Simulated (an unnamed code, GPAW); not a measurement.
# Br/Au(110): simulated STM images

What would a tunnelling microscope show on Br/Au(110)?

Calculated with GPAW 26.7.0 and the unnamed code; GPAW, PAW setups; slab in vacuum, in the first sound run; inputs show where later runs differ.

### Step 1. The structure

The cell holds 6 atoms: 5 Au and 1 Br. Its edges and angles: a = 4.080 Å, b = 2.885 Å, c = 25.520 Å, α = 90.0°, β = 90.0°, γ = 90.0°. Vacuum lies along c.

As a file:

```cif
data_structure
_symmetry_space_group_name_H-M 'P 1'
_symmetry_Int_Tables_number 1
_cell_length_a 4.0800
_cell_length_b 2.8850
_cell_length_c 25.5203
_cell_angle_alpha 90.000
_cell_angle_beta 90.000
_cell_angle_gamma 90.000
_cell_volume 300.39
loop_
_atom_site_label
_atom_site_type_symbol
_atom_site_fract_x
_atom_site_fract_y
_atom_site_fract_z
_atom_site_occupancy
Au1 Au 0.00000 0.00000 0.35266 1
Au2 Au 0.50000 0.50000 0.40918 1
Au3 Au 0.00000 0.00000 0.46571 1
Au4 Au 0.50000 0.50000 0.52223 1
Au5 Au 0.00000 0.00000 0.57875 1
Br6 Br 0.50000 0.00000 0.64734 1
```

### Step 2. Relaxation

Forces are removed first; all later runs use this geometry. The lowest 3 atoms are held at bulk positions and keep their forces.

Input file run.py:

```python
import json
import numpy as np
from ase import Atoms
from ase.constraints import FixAtoms
from ase.optimize import BFGS
from gpaw import GPAW, PW

slab = Atoms(
    ['Au', 'Au', 'Au', 'Au', 'Au', 'Br'],
    positions=[
        [0.00000, 0.00000, 9.00000],
        [2.04000, 1.44250, 10.44250],
        [0.00000, 0.00000, 11.88500],
        [2.04000, 1.44250, 13.32749],
        [0.00000, 0.00000, 14.76999],
        [2.04000, 0.00000, 16.52035]],
    cell=[[4.08, 0.0, 0.0], [0.0, 2.885, 0.0], [0.0, 0.0, 25.52035]],
    pbc=[True, True, False])

slab.calc = GPAW(mode=PW(400), xc='PBE', kpts={'size': (8, 11, 1), 'gamma': True},
                 occupations={'name': 'fermi-dirac', 'width': 0.1}, nbands='140%',
                 convergence={'density': 0.0001}, maxiter=200,
                 poissonsolver={'dipolelayer': 'xy'},
                 symmetry={'tolerance': 1e-3, 'extra_ids': [1, 1, 1, 0, 0, 0]}, txt='slab.txt')
result = {}
slab.set_constraint(FixAtoms([0, 1, 2]))
path = []
opt = BFGS(slab, maxstep=0.2)
opt.attach(lambda: path.append((slab.get_potential_energy(), slab.positions.tolist(), slab.get_forces().tolist())))
result['relaxed'] = bool(opt.run(fmax=0.05, steps=30))
result['path'] = path
energy = slab.get_potential_energy()
fermi = slab.calc.get_fermi_level()
v = slab.calc.get_electrostatic_potential().mean((0, 1)) - fermi
n = slab.calc.get_pseudo_density().mean((0, 1))
L = slab.cell[2, 2]
z = np.arange(len(v)) * L / len(v)
low, high = slab.positions[:, 2].min(), slab.positions[:, 2].max()
below, above = np.interp([low - 6.8, high + 6.8], z, v)
slopes = [np.interp(x, z, np.gradient(v, z)) for x in (low - 6.8, high + 6.8)]
eps = np.array([[slab.calc.get_eigenvalues(k, s) for k in range(len(slab.calc.get_ibz_k_points()))]
                for s in range(slab.calc.get_number_of_spins())]) - fermi
top, bottom = eps[eps < 0].max(), eps[eps > 0].min()
dipole = slab.get_dipole_moment()[2]
print(f'energy {energy:.4f} eV, Fermi level {fermi:.4f} eV, dipole {dipole:.5f} e A')
print(f'potential 6.8 A off the faces, from the Fermi level: lower {below:.4f} eV, upper {above:.4f} eV')
print(f'slope of the potential there: lower {slopes[0]:.5f}, upper {slopes[1]:.5f} eV/A')
print(f'nearest levels on the mesh: {top:.4f} and {bottom:.4f} eV')
print('magnetic moment', round(slab.get_magnetic_moment(), 3))
result.update(energy=energy, fermi=fermi, dipole=dipole, below=below, above=above, slopes=slopes, edges=[top, bottom],
              z=z.tolist(), v=v.tolist(), n=n.tolist(), positions=slab.positions.tolist(),
              forces=slab.get_forces(apply_constraint=False).tolist(), moments=slab.get_magnetic_moments().tolist())
json.dump(result, open('result.json', 'w'))
```

Run with:

```sh
OMP_NUM_THREADS=1 OPENBLAS_NUM_THREADS=1 python run.py
```

Log:

```text
Step          Energy          fmax
BFGS:    0      -16.171545        0.880095
BFGS:    1      -16.182371        0.831696
BFGS:    2      -16.284943        0.377802
BFGS:    3      -16.302006        0.463378
BFGS:    4      -16.311029        0.485874
BFGS:    5      -16.319373        0.459094
BFGS:    6      -16.332433        0.359266
BFGS:    7      -16.347994        0.160823
BFGS:    8      -16.354900        0.084057
BFGS:    9      -16.356287        0.055425
BFGS:   10      -16.356408        0.048711
energy -16.3268 eV, Fermi level -0.2557 eV, dipole -0.04196 e A
potential 6.8 A off the faces, from the Fermi level: lower 5.0049 eV, upper 5.6201 eV
slope of the potential there: lower 0.00018, upper -0.00016 eV/A
nearest levels on the mesh: -0.0812 and 0.0134 eV
magnetic moment 0.0
```

The job ended after 12 min (1 thread of Intel Xeon 6975P-C (Granite Rapids), shared host; peak memory 0.36 GiB).

Step by step:

```csv
step,energy less that of the first step (eV),largest force (eV/Å)
1,0.0000,0.8801
2,-0.0109,0.8317
3,-0.1165,0.3778
4,-0.1357,0.4634
5,-0.1465,0.4859
6,-0.1560,0.4591
7,-0.1695,0.3593
8,-0.1844,0.1608
9,-0.1899,0.0841
10,-0.1902,0.0554
11,-0.1902,0.0487
```

The atoms that moved most (Å):

```csv
atom,dx,dy,dz,length
Br6,0.000,0.000,0.493,0.493
Au5,0.000,0.000,0.178,0.178
Au4,0.000,0.000,0.107,0.107
```

The relaxed structure:

```xyz
6
Lattice="4.0800 0.0000 0.0000 0.0000 2.8850 0.0000 0.0000 0.0000 25.5203" Properties=species:S:1:pos:R:3
Au    0.0000    0.0000    9.0000
Au    2.0400    1.4425   10.4425
Au    0.0000    0.0000   11.8850
Au    2.0400    1.4425   13.4346
Au    0.0000    0.0000   14.9483
Br    2.0400    0.0000   17.0132
```

Numbers from this step:

* dipole along the normal: -0.04196 e·Å
* levels nearest the Fermi level on the mesh: -0.08124, 0.01338 eV from the Fermi level
* upper work function: 5.620 eV
* lower work function: 5.005 eV

The electrostatic potential energy of an electron (without an applied field's), less the Fermi level, planar mean oscillates, so the rows of the table below give means over windows of 1.49 Å about each position, cut where the curve ends. Its maxima inside the range that stand out by 2 % of the span (Å: eV): 9.7: -5.99, 11.2: -6.25, 12.7: -4.68, 14.1: -4.97, 16.1: 1.20. Its minima: 9.0: -12.8, 10.4: -13.5, 11.9: -13.4, 13.4: -13.1, 14.9: -12.7, 17.0: -12.7.

Electrostatic potential energy of an electron (without an applied field's), less the Fermi level, planar mean against z; means over each step:

z (Å), electrostatic potential energy of an electron (without an applied field's), less the Fermi level, planar mean (eV) and a bar from the least value:
```
     0.74        5.0 #############################
     2.23        5.0 #############################
     3.72        5.0 #############################
     5.21        5.0 #############################
     6.70        4.9 #############################
     8.19       -1.5 ################
     9.68       -9.6 #
    11.17       -9.9 
    12.66       -8.7 ##
    14.15       -8.8 ##
    15.64       -3.9 ############
    17.13       -6.2 #######
    18.62        5.0 #############################
    20.11        5.6 ##############################
    21.60        5.6 ##############################
    23.09        5.6 ##############################
    24.58        5.6 ##############################
```

The pseudo valence density, planar mean oscillates, so the rows of the table below give means over windows of 1.49 Å about each position, cut where the curve ends. Its maxima inside the range that stand out by 2 % of the span (Å: e/Å³): 8.9: 0.797, 10.4: 0.847, 11.9: 0.840, 13.4: 0.831, 14.9: 0.808, 16.6: 0.344, 17.2: 0.326. Its minima: 9.8: 0.492, 11.1: 0.497, 12.8: 0.441, 14.2: 0.455, 16.0: 0.212, 17.0: 0.307.

The pseudo valence density, planar mean by z; means over each step:

z (Å), pseudo valence density, planar mean (e/Å³) and a bar:
```
     3.72      0.000 
     5.21      0.000 
     6.70      0.006 
     8.19      0.283 #############
     9.68      0.646 ##############################
    11.17      0.650 ##############################
    12.66      0.597 ############################
    14.15      0.610 ############################
    15.64      0.406 ###################
    17.13      0.301 ##############
    18.62      0.036 ##
    20.11      0.000 
    21.60      0.000
```

The relaxation lowered the energy of the cell by 0.190 eV (energies extrapolated to zero smearing; the optimiser's log prints free energies). The largest force left on a free atom is 0.049 eV/Å.

### Step 3. Plane waves, PBE

The work function is the vacuum plateau of the electrostatic potential less the Fermi level; a dipole layer lets the two faces have plateaus of their own.

run.py, as its differences from that of step 2:

```diff
@@ -3,4 +3,3 @@
 from ase import Atoms
-from ase.constraints import FixAtoms
-from ase.optimize import BFGS
+from ase.dft.stm import STM
 from gpaw import GPAW, PW
@@ -13,5 +12,5 @@
         [0.00000, 0.00000, 11.88500],
-        [2.04000, 1.44250, 13.32749],
-        [0.00000, 0.00000, 14.76999],
-        [2.04000, 0.00000, 16.52035]],
+        [2.04000, 1.44250, 13.43457],
+        [0.00000, 0.00000, 14.94834],
+        [2.04000, -0.00000, 17.01320]],
     cell=[[4.08, 0.0, 0.0], [0.0, 2.885, 0.0], [0.0, 0.0, 25.52035]],
@@ -21,12 +20,6 @@
                  occupations={'name': 'fermi-dirac', 'width': 0.1}, nbands='140%',
-                 convergence={'density': 0.0001}, maxiter=200,
+                 convergence={'density': 1e-05}, maxiter=200,
                  poissonsolver={'dipolelayer': 'xy'},
-                 symmetry={'tolerance': 1e-3, 'extra_ids': [1, 1, 1, 0, 0, 0]}, txt='slab.txt')
+                 symmetry={'tolerance': 1e-3}, txt='slab.txt')
 result = {}
-slab.set_constraint(FixAtoms([0, 1, 2]))
-path = []
-opt = BFGS(slab, maxstep=0.2)
-opt.attach(lambda: path.append((slab.get_potential_energy(), slab.positions.tolist(), slab.get_forces().tolist())))
-result['relaxed'] = bool(opt.run(fmax=0.05, steps=30))
-result['path'] = path
 energy = slab.get_potential_energy()
@@ -52,2 +45,16 @@
               forces=slab.get_forces(apply_constraint=False).tolist(), moments=slab.get_magnetic_moments().tolist())
+
+# Images need the states of the whole zone, up to time reversal
+slab.calc = slab.calc.fixed_density(symmetry={'point_group': False}, txt='states.txt',
+                                    convergence={'bands': 'CBM+1.3'})
+stm = STM(slab)
+result['stm'] = []
+for bias in [-1.0, 1.0]:
+    height = high + 3.0
+    current = stm.get_averaged_current(bias, height)
+    x, y, h = stm.scan(bias, current)
+    i, f = divmod(height / L * stm.ldos.shape[2], 1)
+    I = abs((1 - f) * stm.ldos[:, :, int(i)] + f * stm.ldos[:, :, int(i) + 1])
+    print(f'bias {bias} V: mean current at 3.0 A {current:.4e}, corrugation {np.ptp(h):.4f} A')
+    result['stm'].append(dict(bias=bias, current=current, h=(h - high).tolist(), I=I.tolist()))
 json.dump(result, open('result.json', 'w'))
```

Log:

```text
energy -16.3269 eV, Fermi level -0.2557 eV, dipole -0.04041 e A
potential 6.8 A off the faces, from the Fermi level: lower 5.0052 eV, upper 5.6209 eV
slope of the potential there: lower 0.00000, upper -0.00005 eV/A
nearest levels on the mesh: -0.0814 and 0.0133 eV
magnetic moment 0.0
bias -1.0 V: mean current at 3.0 A 2.1732e-05, corrugation 0.7872 A
bias 1.0 V: mean current at 3.0 A 1.7842e-05, corrugation 0.8372 A
```

Run time: 3.2 min. Hardware: 1 thread; peak memory 0.63 GiB.

Numbers from this step:

```yaml
dipole_along_the_normal: -0.04041 e·Å
levels_nearest_the_fermi_level_on_the_mesh: -0.08138, 0.01326 eV from the Fermi level
upper_work_function: 5.621 eV
corrugation_minus_1: 0.7872 Å
corrugation_1: 0.8372 Å
```

The electrostatic potential energy of an electron (without an applied field's), less the Fermi level, planar mean oscillates, so the rows of the table below give means over windows of 1.49 Å about each position, cut where the curve ends. Its maxima inside the range that stand out by 2 % of the span (Å: eV): 9.7: -5.99, 11.2: -6.25, 12.7: -4.68, 14.1: -4.97, 16.1: 1.20. Its minima: 9.0: -12.8, 10.4: -13.5, 11.9: -13.4, 13.4: -13.1, 14.9: -12.7, 17.0: -12.7.

The electrostatic potential energy of an electron (without an applied field's), less the Fermi level, planar mean by z; means over each step:

z (Å), electrostatic potential energy of an electron (without an applied field's), less the Fermi level, planar mean (eV) and a bar from the least value:
```
     0.74        5.0 #############################
     2.23        5.0 #############################
     3.72        5.0 #############################
     5.21        5.0 #############################
     6.70        4.9 #############################
     8.19       -1.5 ################
     9.68       -9.6 #
    11.17       -9.9 
    12.66       -8.7 ##
    14.15       -8.8 ##
    15.64       -3.9 ############
    17.13       -6.2 #######
    18.62        5.0 #############################
    20.11        5.6 ##############################
    21.60        5.6 ##############################
    23.09        5.6 ##############################
    24.58        5.6 ##############################
```

The pseudo valence density, planar mean oscillates, so the rows of the table below give means over windows of 1.49 Å about each position, cut where the curve ends. Its maxima inside the range that stand out by 2 % of the span (Å: e/Å³): 8.9: 0.797, 10.4: 0.847, 11.9: 0.840, 13.4: 0.831, 14.9: 0.808, 16.6: 0.344, 17.2: 0.326. Its minima: 9.8: 0.492, 11.1: 0.497, 12.8: 0.441, 14.2: 0.455, 16.0: 0.212, 17.0: 0.307.

The pseudo valence density, planar mean by z; means over each step:

```csv
z (Å),"pseudo valence density, planar mean (e/Å³)"
3.72,1.9e-6
5.21,9.7e-5
6.70,0.00558
8.19,0.283
9.68,0.646
11.17,0.650
12.66,0.597
14.15,0.610
15.64,0.406
17.13,0.301
18.62,0.0363
20.11,3.4e-4
21.60,3.4e-6
```

Tip height over the top atom over a1 and a2. Sample bias -1 V, constant current at the mean current 3.0 Å over the top atom.

Values in Å, 14 rows by 16 columns, each cell a mean:
```
2.74 2.79 2.89 2.98 3.09 3.15 3.20 3.23 3.24 3.22 3.19 3.14 3.06 2.96 2.87 2.77
2.71 2.76 2.86 2.95 3.07 3.13 3.18 3.20 3.22 3.20 3.17 3.13 3.04 2.94 2.84 2.75
2.67 2.72 2.82 2.92 3.03 3.10 3.15 3.17 3.18 3.17 3.14 3.09 3.00 2.91 2.80 2.71
2.61 2.67 2.76 2.87 2.98 3.06 3.11 3.14 3.15 3.13 3.10 3.04 2.95 2.86 2.75 2.65
2.54 2.60 2.70 2.82 2.93 3.00 3.06 3.10 3.11 3.09 3.05 2.99 2.90 2.80 2.69 2.58
2.49 2.55 2.66 2.77 2.89 2.96 3.02 3.06 3.07 3.05 3.01 2.95 2.86 2.75 2.64 2.53
2.47 2.53 2.64 2.75 2.88 2.95 3.00 3.04 3.05 3.04 2.99 2.94 2.84 2.73 2.62 2.51
2.49 2.55 2.66 2.77 2.89 2.96 3.02 3.06 3.07 3.05 3.01 2.95 2.86 2.75 2.64 2.53
2.54 2.60 2.70 2.82 2.93 3.00 3.06 3.10 3.11 3.09 3.05 2.99 2.90 2.80 2.69 2.58
2.61 2.67 2.76 2.87 2.98 3.06 3.11 3.14 3.15 3.13 3.10 3.04 2.95 2.86 2.75 2.65
2.67 2.72 2.82 2.92 3.03 3.10 3.15 3.17 3.18 3.17 3.14 3.09 3.00 2.91 2.80 2.71
2.71 2.76 2.86 2.95 3.07 3.13 3.18 3.20 3.22 3.20 3.17 3.13 3.04 2.94 2.84 2.75
2.74 2.79 2.89 2.98 3.09 3.15 3.20 3.23 3.24 3.22 3.19 3.14 3.06 2.96 2.87 2.77
2.74 2.79 2.89 2.99 3.10 3.16 3.20 3.24 3.25 3.23 3.20 3.15 3.07 2.97 2.88 2.78
```
Columns: a1 from 0 to 0.95; rows upwards: a2 from 0 to 0.929.

Local density of states summed over the bias window over a1 and a2. Sample bias -1 V, constant height 3.0 Å over the top atom.

Values in units of 1e-5 arbitrary, 14 rows by 16 columns, each cell a mean:
```
1.1 1.3 1.6 2.1 2.7 3.4 4.0 4.4 4.5 4.3 3.9 3.3 2.5 2.0 1.5 1.2
1.1 1.2 1.5 1.9 2.6 3.1 3.7 4.1 4.2 4.0 3.6 3.0 2.4 1.9 1.5 1.2
1.0 1.1 1.4 1.8 2.3 2.8 3.3 3.6 3.7 3.6 3.2 2.7 2.1 1.7 1.3 1.1
0.9 1.0 1.2 1.6 2.0 2.5 2.9 3.2 3.3 3.1 2.8 2.4 1.9 1.5 1.2 1.0
0.8 0.9 1.1 1.4 1.8 2.2 2.5 2.8 2.8 2.7 2.5 2.1 1.7 1.3 1.1 0.9
0.8 0.8 1.0 1.3 1.7 2.0 2.3 2.5 2.6 2.5 2.2 1.9 1.5 1.2 1.0 0.8
0.7 0.8 1.0 1.2 1.6 1.9 2.2 2.4 2.5 2.4 2.1 1.9 1.5 1.2 0.9 0.8
0.8 0.8 1.0 1.3 1.7 2.0 2.3 2.5 2.6 2.5 2.2 1.9 1.5 1.2 1.0 0.8
0.8 0.9 1.1 1.4 1.8 2.2 2.5 2.8 2.8 2.7 2.5 2.1 1.7 1.3 1.1 0.9
0.9 1.0 1.2 1.6 2.0 2.5 2.9 3.2 3.3 3.1 2.8 2.4 1.9 1.5 1.2 1.0
1.0 1.1 1.4 1.8 2.3 2.8 3.3 3.6 3.7 3.6 3.2 2.7 2.1 1.7 1.3 1.1
1.1 1.2 1.5 1.9 2.6 3.1 3.7 4.1 4.2 4.0 3.6 3.0 2.4 1.9 1.5 1.2
1.1 1.3 1.6 2.1 2.7 3.4 4.0 4.4 4.5 4.3 3.9 3.3 2.5 2.0 1.5 1.2
1.2 1.3 1.6 2.1 2.8 3.4 4.0 4.5 4.6 4.4 4.0 3.3 2.6 2.0 1.6 1.3
```
Columns: a1 from 0 to 0.95; rows upwards: a2 from 0 to 0.929.

Tip height over the top atom over a1 and a2. Sample bias 1 V, constant current at the mean current 3.0 Å over the top atom.

Ten even steps from '_' (2.42 Å) to '@' (3.26 Å):
```
::::--++**##%%@@@@@@@@@@@@@@%%##**++--::
::::--++**##%%%%@@@@@@@@@@%%%%##**++--::
..::--==++**##%%%%@@@@@@%%%%##**++==--::
....::==++**##%%%%%%%%%%%%%%##**++==::..
__..::--==****##%%%%%%%%%%##****==--::..
____..--==++**####%%%%%%####**++==--..__
____..--==++**####%%%%%%####**++==--..__
____..--==++**####%%%%%%####**++==--..__
__..::--==****##%%%%%%%%%%##****==--::..
....::==++**##%%%%%%%%%%%%%%##**++==::..
..::--==++**##%%%%@@@@@@%%%%##**++==--::
::::--++**##%%%%@@@@@@@@@@%%%%##**++--::
::::--++**##%%@@@@@@@@@@@@@@%%##**++--::
::::--++**##%%@@@@@@@@@@@@@@%%##**++--::
```
Columns: a1 from 0 to 0.95; rows upwards: a2 from 0 to 0.929.

Local density of states summed over the bias window over a1 and a2. Sample bias 1 V, constant height 3.0 Å over the top atom.

Ten even steps from '0' (0.55 × 1e-5 arbitrary) to '9' (3.74 × 1e-5 arbitrary):
```
00123467899987643210
00123457889887543210
00112356788876532110
00012345677765432100
00012234566654322100
00011234555554321100
00001234455544321000
00011234555554321100
00012234566654322100
00012345677765432100
00112356788876532110
00123457889887543210
00123467899987643210
00123467899987643210
```
Columns: a1 from 0 to 0.95; rows upwards: a2 from 0 to 0.929.

Force by atom:

```csv
atom,x (eV/Å),y (eV/Å),z (eV/Å),size
Au1,0.000,0.000,-0.140,0.140
Au2,0.000,0.000,-0.581,0.581
Au3,0.000,0.000,0.705,0.705
Au4,0.000,0.000,0.049,0.049
Au5,0.000,0.000,-0.028,0.028
Br6,0.000,0.000,-0.002,0.002
```

The potential is flat to 4.9e-5 eV/Å where it is read, so the vacuum is wide enough.

(Continued in part 2 of 3.)

[Logs are printed without paths, hosts, clocks, repeated set-up lines and the standing remarks that a program may print on its own settings, such as how far it seeks lower states.]

[Hosts, paths, dates, database ids (printed as entryN), source tags and the programs' standing remarks are cut or masked in the printed files.]
